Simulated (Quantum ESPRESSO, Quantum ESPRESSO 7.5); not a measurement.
# CoSi2(111), 3 trilayers against a metal electrode, stepped through the charge of the slab

What law, if any, do the results for CoSi2(111), 3 trilayers against a metal electrode follow against the charge of the slab?

Main program and level: Quantum ESPRESSO 7.5; plane-wave DFT, PBE, GBRV ultrasoft pseudopotentials.

**1. Starting point**

The structure is cubic, space group Fm-3m (No. 225). Conventional cell: a = 5.360 Å, b = 5.360 Å, c = 5.360 Å, α = 90.00°, β = 90.00°, γ = 90.00°. Nearest to Co lie 8 Si at 2.32 Å. Nearest to Si lie 4 Co at 2.32 Å. Farther neighbours are not listed.

Structure file:

```cif
data_structure
_symmetry_space_group_name_H-M 'Fm-3m'
_symmetry_Int_Tables_number 225
_cell_length_a 5.3600
_cell_length_b 5.3600
_cell_length_c 5.3600
_cell_angle_alpha 90.000
_cell_angle_beta 90.000
_cell_angle_gamma 90.000
_cell_volume 153.99
loop_
_atom_site_label
_atom_site_type_symbol
_atom_site_symmetry_multiplicity
_atom_site_Wyckoff_symbol
_atom_site_fract_x
_atom_site_fract_y
_atom_site_fract_z
_atom_site_occupancy
Co1 Co 4 a 0.00000 0.00000 0.00000 1
Si1 Si 8 c 0.25000 0.25000 0.25000 1
```

Set-up: The slab is relaxed neutral, then held. ESM with bc3: vacuum below and a metal electrode about 6 Å above the top atoms. Cold smearing of 0.02 Ry. Charges are set per cell from the starting area. The slabs take the lattice constants of the bulk relaxed by the same program.

Members 2, 3, 4.5, 6, 7 and 8 took the same steps and show in the table alone.

This run has no spin polarisation, although Co can carry a moment. A spin-polarised state was not tried and may lie lower.

**2. Relaxing cell and ions of the reference**

The bulk crystal is relaxed in cell and atoms; the members are built on its lattice constants.

ref.vc.in reads:

```
&control
  prefix = 'ref.vc'
  outdir = './out'
  pseudo_dir = './pseudo'
  nstep = 40
  forc_conv_thr = 0.0003
  calculation = 'vc-relax'
/
&system
  ibrav = 0
  nat = 9
  ntyp = 2
  ecutwfc = 50
  ecutrho = 250
  occupations = 'smearing'
  smearing = 'mv'
  degauss = 0.02
/
&electrons
  conv_thr = 1e-09
  mixing_beta = 0.4
  electron_maxstep = 120
/
&ions
/
&cell
  press_conv_thr = 0.3
/
ATOMIC_SPECIES
  Co  58.9332  co_pbe_v1.2.uspp.F.UPF
  Si  28.0850  si_pbe_v1.uspp.F.UPF
CELL_PARAMETERS angstrom
  3.79009234715989 0.00000000000000 0.00000000000000
  -1.89504617357995 3.28231625532946 0.00000000000000
  0.00000000000000 0.00000000000000 9.28379232856918
ATOMIC_POSITIONS crystal
  Co  0.000000000000 0.000000000000 0.000000000000
  Si  0.333333333333 0.666666666667 0.083333333333
  Si  0.666666666667 0.333333333333 0.916666666667
  Co  0.333333333333 0.666666666667 0.333333333333
  Si  0.666666666667 0.333333333333 0.416666666667
  Si  0.000000000000 0.000000000000 0.250000000000
  Co  0.666666666667 0.333333333333 0.666666666667
  Si  0.000000000000 0.000000000000 0.750000000000
  Si  0.333333333333 0.666666666667 0.583333333333
K_POINTS automatic
  12 12 5 0 0 0
```

The run is started by

```
> OMP_NUM_THREADS=1 mpirun -n 4 pw.x -nk 4 -in ref.vc.in > ref.vc.out
```

Output:

```text
Program PWSCF v.7.5 starts
[citation notice left out]

     Parallel version (MPI & OpenMP), running on       4 processor cores
     Number of MPI processes:                 4
     Threads/MPI process:                     1

     MPI processes distributed on     1 nodes
[...]
Current dimensions of program PWSCF are:
     Max number of different atomic species (ntypx) = 10
     Max number of k-points (npk) =  40000
     Max angular momentum in pseudopotentials (lmaxx) =  4
     Found identity + (  0.3333 -0.3333  0.3333) symmetry
     This is a supercell, fractional translations are disabled
     Message from routine setup:
     using ibrav=0 with symmetry is DISCOURAGED, use correct ibrav instead

     K-points division:     npool     =       4
     Subspace diagonalization in iterative solution of the eigenvalue problem:
     a serial algorithm will be used

     G-vector sticks info
     --------------------
     sticks:   dense  smooth     PW     G-vecs:    dense   smooth      PW
     Sum         877     703    211                51881    37081    5977

     Using Slab Decomposition

     bravais-lattice index     =            0
     lattice parameter (alat)  =       7.1622  a.u.
     unit-cell volume          =     779.3853 (a.u.)^3
     number of atoms/cell      =            9
     number of atomic types    =            2
     number of electrons       =        75.00
     number of Kohn-Sham states=           46
     kinetic-energy cutoff     =      50.0000  Ry
     charge density cutoff     =     250.0000  Ry
     scf convergence threshold =      1.0E-09
     mixing beta               =       0.4000
     number of iterations used =            8  plain     mixing
     energy convergence thresh.=      1.0E-04
     force convergence thresh. =      3.0E-04
     press convergence thresh. =      3.0E-01
     Exchange-correlation= SLA  PW   PBE  PBE
                           (   1   4   3   4   0   0   0)
     nstep                     =           40

     celldm(1)=   7.162237  celldm(2)=   0.000000  celldm(3)=   0.000000
     celldm(4)=   0.000000  celldm(5)=   0.000000  celldm(6)=   0.000000

     crystal axes: (cart. coord. in units of alat)
               a(1) = (   1.000000   0.000000   0.000000 )
               a(2) = (  -0.500000   0.866025   0.000000 )
               a(3) = (   0.000000   0.000000   2.449490 )

     reciprocal axes: (cart. coord. in units 2 pi/alat)
               b(1) = (  1.000000  0.577350 -0.000000 )
               b(2) = (  0.000000  1.154701  0.000000 )
               b(3) = (  0.000000 -0.000000  0.408248 )

     PseudoPot. # 1 for Co read from file:
     ./pseudo/co_pbe_v1.2.uspp.F.UPF
     Pseudo is Ultrasoft + core correction, Zval = 17.0
     Generated by new atomic code, or converted to UPF format
     Using radial grid of  863 points,  6 beta functions with:
                l(1) =   0
                l(2) =   0
                l(3) =   1
                l(4) =   1
                l(5) =   2
                l(6) =   2
     Q(r) pseudized with  8 coefficients,  rinner =    1.200   1.200   1.200
                                                       1.200   1.200

     PseudoPot. # 2 for Si read from file:
     ./pseudo/si_pbe_v1.uspp.F.UPF
     Pseudo is Ultrasoft + core correction, Zval =  4.0
     Generated by new atomic code, or converted to UPF format
     Using radial grid of  899 points,  6 beta functions with:
                l(1) =   0
                l(2) =   0
                l(3) =   1
                l(4) =   1
                l(5) =   2
                l(6) =   2
     Q(r) pseudized with  8 coefficients,  rinner =    0.900   0.900   0.900
                                                       0.900   0.900

     atomic species   valence    mass     pseudopotential
     Co               17.00    58.93320     Co( 1.00)
     Si                4.00    28.08500     Si( 1.00)

     12 Sym. Ops., with inversion, found

   Cartesian axes

     site n.     atom                  positions (alat units)
         1        Co     tau(   1) = (   0.0000000   0.0000000   0.0000000  )
         2        Si     tau(   2) = (  -0.0000000   0.5773503   0.2041241  )
         3        Si     tau(   3) = (   0.5000000   0.2886751   2.2453656  )
         4        Co     tau(   4) = (  -0.0000000   0.5773503   0.8164966  )
         5        Si     tau(   5) = (   0.5000000   0.2886751   1.0206207  )
         6        Si     tau(   6) = (   0.0000000   0.0000000   0.6123724  )
         7        Co     tau(   7) = (   0.5000000   0.2886751   1.6329932  )
         8        Si     tau(   8) = (   0.0000000   0.0000000   1.8371173  )
         9        Si     tau(   9) = (  -0.0000000   0.5773503   1.4288690  )

     number of k points=    81  Marzari-Vanderbilt smearing, width (Ry)=  0.0200
                       cart. coord. in units 2pi/alat
        k(    1) = (   0.0000000   0.0000000   0.0000000), wk =   0.0027778
        k(    2) = (   0.0000000   0.0000000   0.0816497), wk =   0.0055556
        k(    3) = (   0.0000000   0.0000000   0.1632993), wk =   0.0055556
        k(    4) = (   0.0000000   0.0962250   0.0000000), wk =   0.0166667
        k(    5) = (   0.0000000   0.0962250   0.0816497), wk =   0.0166667
        k(    6) = (   0.0000000   0.0962250   0.1632993), wk =   0.0166667
        k(    7) = (   0.0000000   0.1924501   0.0000000), wk =   0.0166667
        k(    8) = (   0.0000000   0.1924501   0.0816497), wk =   0.0166667
        k(    9) = (   0.0000000   0.1924501   0.1632993), wk =   0.0166667
        k(   10) = (   0.0000000   0.2886751   0.0000000), wk =   0.0166667
[...]
k(   81) = (  -0.2500000   0.5292377  -0.1632993), wk =   0.0333333

     Dense  grid:    51881 G-vectors     FFT dimensions: (  40,  40,  90)

     Smooth grid:    37081 G-vectors     FFT dimensions: (  36,  36,  80)

     Estimated max dynamical RAM per process >     161.76 MB

     Estimated total dynamical RAM >     609.04 MB

     Check: negative core charge=   -0.000013

     Initial potential from superposition of free atoms

     starting charge      71.9960, renormalised to      75.0000
     Starting wfcs are   63 randomized atomic wfcs

     total cpu time spent up to now is        5.5 secs

     per-process dynamical memory:   120.6 Mb

     Self-consistent Calculation

     iteration #  1     ecut=    50.00 Ry     beta= 0.40
     Davidson diagonalization with overlap
     ethr =  1.00E-02,  avg # of iterations =  4.0

     total cpu time spent up to now is       18.5 secs

     total energy              =    -928.85017371 Ry
[...]
10.3727  10.6137  10.6640  10.7672  10.8431  10.9298  11.1182  11.6646
    12.1955  12.8639  13.1652  13.5840  13.7410  14.4837  14.9598  15.0544
    15.3070  15.7479  16.2900  16.5408  16.6396  16.6623

          k = 0.0000 0.0962 0.1633 (  4606 PWs)   bands (ev):

   -82.0204 -82.0204 -82.0204 -45.3422 -45.3421 -45.3419 -45.3419 -45.3419
   -45.3418 -45.3417 -45.3402 -45.3397  -0.0049   0.3279   2.7970   3.8245
     7.3335   7.9216   8.6670   8.7958   8.8692   8.8938   8.9463   9.2348
    10.3965  10.4513  10.6513  10.8535  10.9034  10.9237  11.1451  12.0544
    12.3946  12.4601  13.3802  13.6293  13.6454  14.1714  14.8465  15.0052
    15.1976  15.6660  16.3000  16.3366  16.5785  16.8071

[...]
the Fermi energy is    12.7164 ev

!    total energy              =    -953.34713029 Ry
     estimated scf accuracy    <          5.1E-10 Ry
     smearing contrib. (-TS)   =       0.00403967 Ry
     internal energy E=F+TS    =    -953.35116995 Ry

     The total energy is F=E-TS. E is the sum of the following terms:
     one-electron contribution =    -714.12497338 Ry
     hartree contribution      =     396.30853868 Ry
     xc contribution           =    -124.69941010 Ry
     ewald contribution        =    -510.83532515 Ry

     convergence has been achieved in  23 iterations

     Forces acting on atoms (cartesian axes, Ry/au):

     atom    1 type  1   force =     0.00000000   -0.00000000    0.00000000
     atom    2 type  2   force =     0.00000000    0.00000000    0.00001399
     atom    3 type  2   force =    -0.00000000   -0.00000000   -0.00001399
     atom    4 type  1   force =     0.00000000    0.00000000    0.00001022
     atom    5 type  2   force =    -0.00000000   -0.00000000    0.00001424
     atom    6 type  2   force =    -0.00000000   -0.00000000   -0.00001434
     atom    7 type  1   force =    -0.00000000    0.00000000   -0.00001022
     atom    8 type  2   force =    -0.00000000   -0.00000000    0.00001434
     atom    9 type  2   force =     0.00000000    0.00000000   -0.00001424

     Total force =     0.000038     Total SCF correction =     0.000040
     SCF correction compared to forces is large: reduce conv_thr to get better values

     Computing stress (Cartesian axis) and pressure

          total   stress  (Ry/bohr**3)                   (kbar)     P=       -4.04
  -0.00002939  -0.00000000   0.00000000           -4.32       -0.00        0.00
  -0.00000000  -0.00002939  -0.00000000           -0.00       -4.32       -0.00
   0.00000000  -0.00000000  -0.00002359            0.00       -0.00       -3.47

     BFGS Geometry Optimization
     Energy error            =      4.5E-05 Ry
     Gradient error          =      1.4E-05 Ry/Bohr
     Cell gradient error     =      4.3E+00 kbar

     number of scf cycles    =   1
     number of bfgs steps    =   0

     enthalpy           new  =    -953.3471302867 Ry

     new trust radius        =       0.0041028619 bohr
     new conv_thr            =       0.0000000010 Ry

     new unit-cell volume =    777.78143 a.u.^3 (   115.25532 Ang^3 )
     density =      4.97504 g/cm^3

CELL_PARAMETERS (angstrom)
   3.787307313  -0.000000000  -0.000000000
  -1.893653656   3.279904345  -0.000000000
   0.000000000  -0.000000000   9.278317852

ATOMIC_POSITIONS (crystal)
Co               0.0000000000       -0.0000000000        0.0000000000
Si               0.3333333333        0.6666666667        0.0833341308
Si               0.6666666667        0.3333333333        0.9166658692
Co               0.3333333333        0.6666666667        0.3333339156
Si               0.6666666667        0.3333333333        0.4166674781
Si              -0.0000000000       -0.0000000000        0.2499991828
Co               0.6666666667        0.3333333333        0.6666660844
Si              -0.0000000000       -0.0000000000        0.7500008172
Si               0.3333333333        0.6666666667        0.5833325219

[...]
NEW-OLD atomic charge density approx. for the potential
     New effective cutoffs (rho, wfc):  250.23   50.07

     Check: negative core charge=   -0.000013

     total cpu time spent up to now is      242.4 secs

     per-process dynamical memory:   143.4 Mb

     Self-consistent Calculation

     iteration #  1     ecut=    50.00 Ry     beta= 0.40
     Davidson diagonalization with overlap
     ethr =  1.00E-06,  avg # of iterations =  2.0

     Threshold (ethr) on eigenvalues was too large:
     Diagonalizing with lowered threshold

     Davidson diagonalization with overlap
     ethr =  2.40E-08,  avg # of iterations =  1.6

     total cpu time spent up to now is      263.0 secs

     total energy              =    -953.34714436 Ry
     estimated scf accuracy    <       0.00002433 Ry

[...]
iteration #  8     ecut=    50.00 Ry     beta= 0.40
[...]
End of self-consistent calculation

          k = 0.0000 0.0000 0.0000 (  4551 PWs)   bands (ev):

   -81.9904 -81.9903 -81.9903 -45.3122 -45.3122 -45.3122 -45.3122 -45.3119
   -45.3119 -45.3115 -45.3115 -45.3095  -0.3500   1.2956   1.2956   5.6113
     5.6113   8.7065   8.7065   8.7067   9.1112   9.1112   9.1112   9.1112
    10.8066  10.8066  10.8066  10.8066  10.8800  10.8800  11.1900  11.1900
    13.2407  13.2407  13.2407  13.2407  13.5343  15.3822  15.3822  16.2144
    16.2161  16.2161  16.2289  16.2293  16.2293  16.4229

          k = 0.0000 0.0000 0.0817 (  4593 PWs)   bands (ev):

   -81.9904 -81.9903 -81.9903 -45.3123 -45.3123 -45.3122 -45.3122 -45.3119
   -45.3119 -45.3119 -45.3110 -45.3096  -0.2824   0.7145   1.9833   4.6647
     6.5348   8.5350   8.7307   8.7307   9.0149   9.0149   9.1722   9.1722
    10.7399  10.7399  10.8211  10.8588  10.8588  10.9626  10.9626  11.7617
    12.7157  12.7157  13.6092  13.8308  13.8308  15.0431  15.1337  15.4694
    15.6190  15.6190  16.2908  16.2908  16.6421  16.6421

          k = 0.0000 0.0000 0.1634 (  4612 PWs)   bands (ev):

   -81.9903 -81.9903 -81.9903 -45.3123 -45.3123 -45.3121 -45.3121 -45.3121
   -45.3120 -45.3120 -45.3104 -45.3100  -0.0804   0.2534   2.7306   3.7786
     7.3731   8.0634   8.8000   8.8000   8.9019   8.9019   9.1983   9.1983
    10.6415  10.7531  10.7531  10.8066  10.8066  11.1362  11.1362  12.3551
    12.3551  12.5325  13.3763  14.4369  14.4369  14.4672  14.7549  15.0322
    15.0322  15.4764  16.2293  16.2293  16.9552  17.1394

          k = 0.0000 0.0963 0.0000 (  4632 PWs)   bands (ev):

   -81.9904 -81.9903 -81.9903 -45.3124 -45.3124 -45.3123 -45.3122 -45.3121
   -45.3119 -45.3114 -45.3114 -45.3095  -0.2561   1.3855   1.3857   5.6529
     5.6592   8.4850   8.7248   8.7420   8.8131   9.0145   9.1006   9.2779
    10.4027  10.5201  10.8227  10.8781  10.9587  11.0351  11.1099  11.1330
    12.5803  12.7363  13.2245  13.4984  13.6323  14.8933  15.1550  15.2364
    15.4798  15.8345  16.3366  16.5201  16.5672  16.8311

          k = 0.0000 0.0963 0.0817 (  4615 PWs)   bands (ev):

   -81.9904 -81.9903 -81.9903 -45.3125 -45.3123 -45.3123 -45.3122 -45.3121
   -45.3119 -45.3118 -45.3109 -45.3096  -0.1887   0.8061   2.0714   4.7254
     6.5572   8.3305   8.7221   8.7858   8.8874   8.9144   9.0327   9.2986
    10.3987  10.6430  10.6910  10.7933  10.8694  10.9567  11.1457  11.6948
    12.2279  12.8976  13.1990  13.6318  13.7776  14.5198  14.9975  15.0985
    15.3474  15.7856  16.3304  16.5811  16.6840  16.7081

          k = 0.0000 0.0963 0.1634 (  4606 PWs)   bands (ev):

   -81.9903 -81.9903 -81.9903 -45.3125 -45.3124 -45.3122 -45.3122 -45.3122
   -45.3120 -45.3120 -45.3104 -45.3100   0.0128   0.3460   2.8184   3.8473
     7.3591   7.9470   8.6910   8.8202   8.8934   8.9181   8.9703   9.2589
    10.4257  10.4770  10.6772  10.8799  10.9301  10.9511  11.1727  12.0868
    12.4275  12.4918  13.4172  13.6657  13.6799  14.2128  14.8918  15.0481
    15.2376  15.7035  16.3416  16.3768  16.6214  16.8510

[...]
-81.9874 -81.9874 -81.9873 -45.3110 -45.3110 -45.3109 -45.3106 -45.3104
[key lines of the parts left out:]
total energy              =    -953.34715616 Ry
```

Elapsed: 12 min, on 4 MPI ranks of Arm Neoverse V1, shared host; peak memory 0.79 GiB.

Little changed from the start: no atom moved by 0.005 Å and no cell edge by 0.1 %.

 The last row is no step: it is a fresh SCF in the final cell with a new plane-wave basis, +0 meV from the row before.

This step gave:

```
free energy  : -12970.9485 eV
Fermi energy : 12.75 eV
```

[end of part 1 of 4]

[Logs are printed without paths, hosts, clocks, repeated set-up lines and the standing remarks that a program may print on its own settings, such as how far it seeks lower states.]

[Hosts, paths, dates, database ids (printed as entryN), source tags and the programs' standing remarks are cut or masked in the printed files.]

[Maps of the electrostatic potential energy from the unnamed code leave out the sawtooth potential of an applied field or a dipole correction, so their vacuum need not be flat; planar profiles and work functions include it.]
